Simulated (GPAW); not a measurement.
# Fe5Pt3 (fcc Pt6Fe10): moments or none

Aim: find out whether Fe5Pt3 (fcc Pt6Fe10) carries moments when they start parallel, and what they gain.

Main program and level: GPAW 26.7.0; PBE; plane waves with GPAW's PAW setups, scalar-relativistic.

### 1. Starting point

Symmetry: Cmmm, No. 65, orthorhombic system. Conventional cell: a = 7.430 Å, b = 7.430 Å, c = 3.715 Å, α = 90.00°, β = 90.00°, γ = 90.00°. Nearest to Fe lie 6 Fe at 2.63 Å and 6 Pt at 2.63 Å. Nearest to Fe lie 6 Pt at 2.63 Å and 6 Fe at 2.63 Å. Nearest to Fe lie 4 Pt at 2.63 Å and 8 Fe at 2.63 Å. Nearest to Pt lie 10 Fe at 2.63 Å and 2 Pt at 2.63 Å. Nearest to Pt lie 8 Fe at 2.63 Å and 4 Pt at 2.63 Å. ordered model alloy on an ideal lattice, lattice constant by linear interpolation, atoms not relaxed. Farther neighbours are not listed.

The cell is a made-up one and need not be a known phase.

### 2. Order 1, typed as ferro ++++++++++++++++

Parallel moments need no larger cell; this start tests for a ferromagnetic state only.

The input, order1.py:

```python
import json
import numpy as np
from ase import Atoms
from ase.parallel import paropen, parprint
from gpaw import GPAW

atoms = Atoms(['Fe', 'Fe', 'Fe', 'Pt', 'Fe', 'Fe', 'Pt', 'Pt', 'Fe', 'Fe', 'Pt', 'Pt', 'Fe', 'Fe', 'Fe', 'Pt'],
    cell=[[7.4305, 0.0, 0.0],
         [0.0, 7.4305, 0.0],
         [0.0, 0.0, 3.71525]],
    scaled_positions=[[0.0, 0.0, 0.0],
         [0.0, 0.25, 0.5],
         [0.25, 0.0, 0.5],
         [0.25, 0.25, 0.0],
         [0.0, 0.5, 0.0],
         [0.0, 0.75, 0.5],
         [0.25, 0.5, 0.5],
         [0.25, 0.75, 0.0],
         [0.5, 0.0, 0.0],
         [0.5, 0.25, 0.5],
         [0.75, 0.0, 0.5],
         [0.75, 0.25, 0.0],
         [0.5, 0.5, 0.0],
         [0.5, 0.75, 0.5],
         [0.75, 0.5, 0.5],
         [0.75, 0.75, 0.0]],
    pbc=True,
    magmoms=[2.4, 2.4, 2.4, 0.3, 2.4, 2.4, 0.3, 0.3, 2.4, 2.4, 0.3, 0.3, 2.4, 2.4, 2.4, 0.3])
atoms.calc = GPAW(mode={'name': 'pw', 'ecut': 450},
    xc='PBE',
    kpts={'size': (5, 5, 10), 'gamma': True},
    occupations={'name': 'fermi-dirac', 'width': 0.05},
    convergence={'density': 1e-05, 'energy': 1e-05},
    maxiter=200,
    mixer={'name': 'pulay', 'beta': 0.04, 'nmaxold': 8, 'weight': 100},
    symmetry={'tolerance': 1e-4},
    txt='order1.txt')
e = atoms.get_potential_energy(force_consistent=True)
res = {'free_energy': e, 'energy_sigma0': atoms.get_potential_energy(), 'fermi_energy': atoms.calc.get_fermi_level()}
res['moments'] = atoms.get_magnetic_moments().tolist()
res['total'] = atoms.get_magnetic_moment()
parprint('site moments (muB):', np.round(res['moments'], 3))
parprint(f"total moment: {res['total']:.3f} muB")
parprint(f'free energy: {e:.6f} eV')
atoms.calc.write('order1.gpw')
with paropen('results.json', 'w') as f:
    json.dump(res, f)
```

The run is started by

```sh
$ OMP_NUM_THREADS=1 mpirun -n 4 gpaw python order1.py > order1.log
```

Numbers of over 12 decimals in the logs are rounded to 6 here.

Log:

```text
site moments (muB): [2.713 2.71  2.655 0.338 2.713 2.71  0.317 0.338 2.713 2.71  0.317 0.338
 2.713 2.71  2.655 0.338]
total moment: 29.074 muB
free energy: -130.030453 eV

--- order1.txt ---
Input parameters:
  mode=PW(ecut=450),
  convergence={'density': 1e-05, 'energy': 1e-05},
  kpts=MonkhorstPack(size=(5, 5, 10), gamma=True),
  maxiter=200,
  mixer=Pulay(name='pulay', nmaxold=8, beta=0.04, weight=100, sigma=0.015, g_ss=None),
  occupations=Occupations(name='fermi-dirac', width=0.05),
  symmetry=Symmetry(tolerance=0.0001),
  xc=XC(name='PBE')

Diagonalizing LCAO Hamiltonian
Converting LCAO to pw mode
      .-----------------.
     /|                 |
    / |                 |
   /  |                 |
  /  Fe       Fe        |
 *    .-Pt-------Fe-----.
 |Fe /   PtFe     Pt   /
 |  /                 /
 | /eFe      FePt    /
 |/    Pt       Pt  /
 Fe-------Fe-------*

Atoms  # Å, Bohr magnetons
|    | symbol |        x |        y |        z |    initial magnetic moments |
|----|--------|----------|----------|----------|-----------------------------|
|  0 |     Fe | 0.000000 | 0.000000 | 0.000000 | ( 0.0000,  0.0000,  2.4000) |
|  1 |     Fe | 0.000000 | 1.857625 | 1.857625 | ( 0.0000,  0.0000,  2.4000) |
|  2 |     Fe | 1.857625 | 0.000000 | 1.857625 | ( 0.0000,  0.0000,  2.4000) |
|  3 |     Pt | 1.857625 | 1.857625 | 0.000000 | ( 0.0000,  0.0000,  0.3000) |
|  4 |     Fe | 0.000000 | 3.715250 | 0.000000 | ( 0.0000,  0.0000,  2.4000) |
|  5 |     Fe | 0.000000 | 5.572875 | 1.857625 | ( 0.0000,  0.0000,  2.4000) |
|  6 |     Pt | 1.857625 | 3.715250 | 1.857625 | ( 0.0000,  0.0000,  0.3000) |
|  7 |     Pt | 1.857625 | 5.572875 | 0.000000 | ( 0.0000,  0.0000,  0.3000) |
|  8 |     Fe | 3.715250 | 0.000000 | 0.000000 | ( 0.0000,  0.0000,  2.4000) |
|  9 |     Fe | 3.715250 | 1.857625 | 1.857625 | ( 0.0000,  0.0000,  2.4000) |
| 10 |     Pt | 5.572875 | 0.000000 | 1.857625 | ( 0.0000,  0.0000,  0.3000) |
| 11 |     Pt | 5.572875 | 1.857625 | 0.000000 | ( 0.0000,  0.0000,  0.3000) |
| 12 |     Fe | 3.715250 | 3.715250 | 0.000000 | ( 0.0000,  0.0000,  2.4000) |
| 13 |     Fe | 3.715250 | 5.572875 | 1.857625 | ( 0.0000,  0.0000,  2.4000) |
| 14 |     Fe | 5.572875 | 3.715250 | 1.857625 | ( 0.0000,  0.0000,  2.4000) |
| 15 |     Pt | 5.572875 | 5.572875 | 0.000000 | ( 0.0000,  0.0000,  0.3000) |

Unit cell  # Å
| periodic |        x |        y |        z |  lengths |    angles |
|----------|----------|----------|----------|----------|-----------|
|      yes | 7.430500 | 0.000000 | 0.000000 | 7.430500 | 90.000000 |
|      yes | 0.000000 | 7.430500 | 0.000000 | 7.430500 | 90.000000 |
|      yes | 0.000000 | 0.000000 | 3.715250 | 3.715250 | 90.000000 |

Number of symmetries: 4

BZ-sampling:
  Number of BZ points: 250
  Number of IBZ points: 54

  Monkhorst-Pack size: [5, 5, 10]
  Monkhorst-Pack shift: [0.0, 0.0, 0.05]

K-points  # in reciprocal-cell coordinates
|     |                                coordinates |     weight |
|-----|--------------------------------------------|------------|
|   0 | (  0.00000000,   0.00000000,   0.00000000) | 0.00400000 |
|   1 | (  0.00000000,   0.00000000,   0.10000000) | 0.00800000 |
|   2 | (  0.00000000,   0.00000000,   0.20000000) | 0.00800000 |
|   3 | (  0.00000000,   0.00000000,   0.30000000) | 0.00800000 |
|   4 | (  0.00000000,   0.00000000,   0.40000000) | 0.00800000 |
|   5 | (  0.00000000,   0.00000000,   0.50000000) | 0.00400000 |
|   6 | (  0.00000000,   0.20000000,   0.00000000) | 0.00800000 |
|   7 | (  0.00000000,   0.20000000,   0.10000000) | 0.01600000 |
|   8 | (  0.00000000,   0.20000000,   0.20000000) | 0.01600000 |
|   9 | (  0.00000000,   0.20000000,   0.30000000) | 0.01600000 |
| ... |                                            |            |
|  53 | (  0.40000000,   0.40000000,   0.50000000) | 0.01600000 |

Plane wave coefficients: 4513
Cutoff: 450.000000 eV

Spin-components: 2 (collinear spins)
Bands:           126
Projectors:      96
Spin-degeneracy: 1
Datatype:        complex128

Parallelization:
  kpt:    4
  domain: 1
  band:   1

Density:
  Valence electrons: 176.0
  Components: 2
  Grid points: [40 40 20]
  Charge: 0.0  # |e|

Potential:
  Grid points: [40 40 20]

species:
  Fe:
    name:    Iron
    Z:       26.0
    valence: 8
    core:    18
    charge:  0.0  # [|e|]
    compensation charges:
      type: gauss
      rc: 0.33  # [Å]
      lmax: 2
    cutoffs:
      filter: 2.06  # [Å]
      core: 2.67  # [Å]
    projectors
    | kind |    occ | energy [eV] | rcut [Å] |
    |------|--------|-------------|----------|
    |   4s |  2.000 |      -5.291 |    1.164 |
    |   4p |  0.000 |      -1.326 |    1.058 |
    |   3d |  6.000 |      -7.505 |    1.058 |
    |    s |        |      21.920 |    1.164 |
    |    p |        |      25.885 |    1.058 |
    |    d |        |      19.706 |    1.058 |

    Using partial waves for Fe as LCAO basis

  Pt:
    name:    Platinum
    Z:       78.0
    valence: 16
    core:    62
    charge:  0.0  # [|e|]
    compensation charges:
      type: gauss
      rc: 0.41  # [Å]
      lmax: 2
    cutoffs:
      filter: 2.26  # [Å]
      core: 2.26  # [Å]
    projectors
    | kind |    occ | energy [eV] | rcut [Å] |
    |------|--------|-------------|----------|
    |   6s |  1.000 |      -5.628 |    1.307 |
    |   5p |  6.000 |     -56.051 |    1.371 |
    |   6p |  0.000 |      -0.845 |    1.371 |
    |   5d |  9.000 |      -6.153 |    1.307 |
    |    s |        |      21.583 |    1.307 |
    |    d |        |      21.058 |    1.307 |

    Using partial waves for Pt as LCAO basis

Reference energy: -3348446.722604  # eV

eigensolver:
  PPCG
  Converge bands: occupied
  niter=2

density mixing:
  Pulay-Mixer
  Linear mixing parameters: 0.04
  Old densities: 8
  Fourier metric: weight=100, sigma=0.015

occupation numbers:
  Fermi-Dirac:
    width: 0.0500  # eV

poisson solver:
  ecut: 3600.000000  # eV

xc functional:
  name: PBE with 2 nearest neighbor stencil

convergence criteria:
- Maximum integral of absolute [dens]ity change: 1e-05 electrons / valence electron
- Maximum [total energy] change in last 3 cyles: 1e-05 eV / valence electron
- Maximum integral of absolute [eigenst]ate change: 4e-08 eV^2 / valence electron
maximum number of iterations: 200

SCF iterations
|iter     |      energy | eigst |  dens |  magmom |
|---------|-------------|-------|-------|---------|
|iter:   1|       0s | -166.175346 | +0.37 |       | +25.8260|
|iter:   2|      36s | -138.713483 | -0.84 | -0.52 | +25.3434|
|iter:   3|      73s | -132.635648 | -1.40 | -0.87 | +24.9987|
|iter:   4|     111s | -130.443670 | -1.66 | -1.08 | +24.7326|
|iter:   5|     144s | -129.305676 | -1.63 | -1.16 | +24.5883|
|iter:   6|     189s | -129.152748 | -2.63 | -1.32 | +24.6861|
|iter:   7|     234s | -129.205315 | -2.88 | -1.39 | +24.8886|
|iter:   8|     274s | -129.744063 | -2.26 | -1.41 | +25.3736|
|iter:   9|     306s | -129.910554 | -2.65 | -1.41 | +25.9820|
|iter:  10|     336s | -129.724476 | -2.46 | -1.49 | +26.3273|
[... 16 iterations left out ...]
|iter:  27|     885s | -129.971649c| -7.38 | -4.01 | +29.0710|
|iter:  28|     915s | -129.971654c| -7.55c| -4.14 | +29.0748|
|iter:  29|     932s | -129.971654c| -7.81c| -4.26 | +29.0754|
|iter:  30|     947s | -129.971651c| -7.56c| -4.33 | +29.0740|
|iter:  31|     975s | -129.971648c| -7.66c| -4.44 | +29.0732|
|iter:  32|     995s | -129.971647c| -7.63c| -4.60 | +29.0735|
|iter:  33|    1015s | -129.971647c| -7.88c| -4.78 | +29.0735|
|iter:  34|    1032s | -129.971645c| -8.13c| -4.90 | +29.0732|
|iter:  35|    1047s | -129.971646c| -8.13c| -4.96 | +29.0736|
|iter:  36|    1062s | -129.971646c| -8.39c| -5.09c| +29.0739|

Converged in 36 steps
Energy contributions relative to reference atoms: (reference = -3348446.722604)

Energy contributions:
  Kinetic:         116.794186
  Coulomb:        -105.800123
  Zero:             -1.548000
  External:          0.000000
  Xc:             -139.358901
  Entropy:          -0.117615
  Spinorbit:         0.000000
  ----------------------------
  Free energy:    -130.030453
  Extrapolated:   -129.971646

dipole moment: (-72.474200, -79.987612, -87.553730)  # |e|*Ang

Total magnetic moment: (0.000000, 0.000000, 29.073888)

Local magnetic moments
|        x |        y |        z |
|----------|----------|----------|
| 0.000000 | 0.000000 | 2.713396 |  # Fe   0
| 0.000000 | 0.000000 | 2.710422 |  # Fe   1
| 0.000000 | 0.000000 | 2.655047 |  # Fe   2
| 0.000000 | 0.000000 | 0.338355 |  # Pt   3
| 0.000000 | 0.000000 | 2.713396 |  # Fe   4
| 0.000000 | 0.000000 | 2.710422 |  # Fe   5
| 0.000000 | 0.000000 | 0.316940 |  # Pt   6
| 0.000000 | 0.000000 | 0.338355 |  # Pt   7
| 0.000000 | 0.000000 | 2.713396 |  # Fe   8
| 0.000000 | 0.000000 | 2.710422 |  # Fe   9
| 0.000000 | 0.000000 | 0.316940 |  # Pt  10
| 0.000000 | 0.000000 | 0.338355 |  # Pt  11
| 0.000000 | 0.000000 | 2.713396 |  # Fe  12
| 0.000000 | 0.000000 | 2.710422 |  # Fe  13
| 0.000000 | 0.000000 | 2.655047 |  # Fe  14
| 0.000000 | 0.000000 | 0.338355 |  # Pt  15

Fermi level: 11.266
Eigenvalues  # (at kpt = [0.000, 0.000, 0.000])
| band index |      eig [eV] | occ [0-1] |      eig [eV] | occ [0-1] |
|------------|---------------|-----------|---------------|-----------|
|          0 |       -42.044 |     1.000 |       -41.770 |     1.000 |
|        ... |               |           |               |           |
|         77 |         9.472 |     1.000 |        11.905 |     0.000 |
|         78 |         9.524 |     1.000 |        11.919 |     0.000 |
|         79 |         9.529 |     1.000 |        11.926 |     0.000 |
|         80 |         9.530 |     1.000 |        11.949 |     0.000 |
|         81 |         9.533 |     1.000 |        11.968 |     0.000 |
|         82 |         9.575 |     1.000 |        12.053 |     0.000 |
|         83 |         9.613 |     1.000 |        12.056 |     0.000 |
|         84 |         9.782 |     1.000 |        12.068 |     0.000 |
|         85 |         9.792 |     1.000 |        12.202 |     0.000 |
|         86 |         9.873 |     1.000 |        12.381 |     0.000 |
|         87 |         9.966 |     1.000 |        12.455 |     0.000 |
|         88 |        10.054 |     1.000 |        12.911 |     0.000 |
|         89 |        10.247 |     1.000 |        13.035 |     0.000 |
|         90 |        10.363 |     1.000 |        13.045 |     0.000 |
|         91 |        10.709 |     1.000 |        13.052 |     0.000 |
|        ... |               |           |               |           |
|        125 |        21.638 |     0.000 |        22.759 |     0.000 |

No gap
No difference between direct/indirect transitions
```

Wall time 19 min (4 MPI ranks of Intel Xeon at 2.70GHz, shared host); peak memory 2.1 GiB.

Spin moment in the augmentation sphere by atom:

```
atom  spin moment in the augmentation sphere (μB)
 Fe1                                         2.71
 Fe2                                         2.71
 Fe3                                         2.66
 Pt4                                         0.34
 Fe5                                         2.71
 Fe6                                         2.71
 Pt7                                         0.32
 Pt8                                         0.34
 Fe9                                         2.71
Fe10                                         2.71
Pt11                                         0.32
Pt12                                         0.34
Fe13                                         2.71
Fe14                                         2.71
Fe15                                         2.66
Pt16                                         0.34
```

Numbers from this step:

```
magnetization : 29.07 μB
final state   : ferromagnetic
```

After 36 cycles the largest moment stands at 2.71 μB.

(Part 1 of 2 ends here.)

[Logs and program files are shortened in this print: banners, set-up blocks, solver, clock and traceback lines can be left out without a mark of their own.]

[Logs are printed without paths, hosts, clocks, repeated set-up lines and the standing remarks that a program may print on its own settings, such as how far it seeks lower states.]

[Hosts, paths, dates, database ids (printed as entryN), source tags and the programs' standing remarks are cut or masked in the printed files.]

[Where a cell is said to come from a database of computed structures, the database is the Materials Project.]
